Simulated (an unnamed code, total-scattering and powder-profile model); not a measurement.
# One structure, several PDFs: Ni2Bi

Space group P-3m1 (no. 164), a = 4.0108 Å, c = 3.5992 Å.

| site | atom | x | y | z |
| --- | --- | --- | --- | --- |
| 1a | Bi | 0 | 0 | 0 |
| 2d | Ni | 2/3 | 1/3 | 0.4154 |

The structure is made up (other elements in a known structure type) and was relaxed with DFT (PBE) in that symmetry; it need not be stable.

G(r) = 4πr[ρ(r) − ρ₀] is calculated in real space: each pair gives a Gaussian of variance (Ui + Uj)(1 − δ₂/r² + Qbroad²r²) and weight bi bj/⟨b⟩², damped by exp(−(Qdamp r)²/2) and cut at Qmax. Base settings: X-ray weights (bi = Z), Uiso Bi 0.0062, Ni 0.0087 Å², Qmax 20 Å⁻¹, Qdamp 0.02 Å⁻¹, Qbroad 0.02 Å⁻¹, δ₂ 2 Å², r up to 10.0 Å.

Maxima of clear prominence from the shortest distance on (24 at most), r in Å (G in Å⁻²): 2.75 (3.8), 3.13 (2.6), 3.60 (0.2), 4.01 (4.2), 4.95 (0.6), 5.40 (7.1), 6.33 (3.2), 6.92 (1.4), 7.91 (5.0), 8.30 (4.5).

Change: Uiso to Bi 0.0124, Ni 0.0174.

Maxima: 2.77 (2.4), 4.00 (2.4), 5.40 (4.8), 6.33 (2.1), 6.93 (0.0), 8.24 (3.9). Against the base, the maximum nearest 2.75 Å goes from 3.8 to 2.4 Å⁻² (shells may merge or split there), the r.m.s. of G beyond 7.0 Å goes from 3.07 to 2.73, the largest change of G is -2.2 Å⁻², at 5.4 Å and the ripple well below the shortest distance goes from 0.04 to 0.00. Widths go as √(Ui + Uj), so peaks sink and close shells merge.

Change: Uiso to Bi 0.0248, Ni 0.0348.

Maxima: 2.83 (1.7), 3.96 (1.1), 5.37 (3.1), 6.35 (0.9), 8.15 (3.6). Against the base, the maximum nearest 2.75 Å goes from 3.8 to 1.7 Å⁻² (shells may merge or split there), the r.m.s. of G beyond 7.0 Å goes from 3.07 to 2.33, the largest change of G is -4.0 Å⁻², at 5.4 Å and the ripple well below the shortest distance goes from 0.04 to 0.00. Widths go as √(Ui + Uj), so peaks sink and close shells merge.

Measured cost of a run of the study that this comes from (unnamed code, cell relaxation, PBE, spin-polarised, Ni2Bi, 3 atoms, k-mesh 7×7×9, cutoff 420 eV): 49 s on 4 threads of Arm Neoverse V2, shared host.

[A formula made up here can match a known compound.]
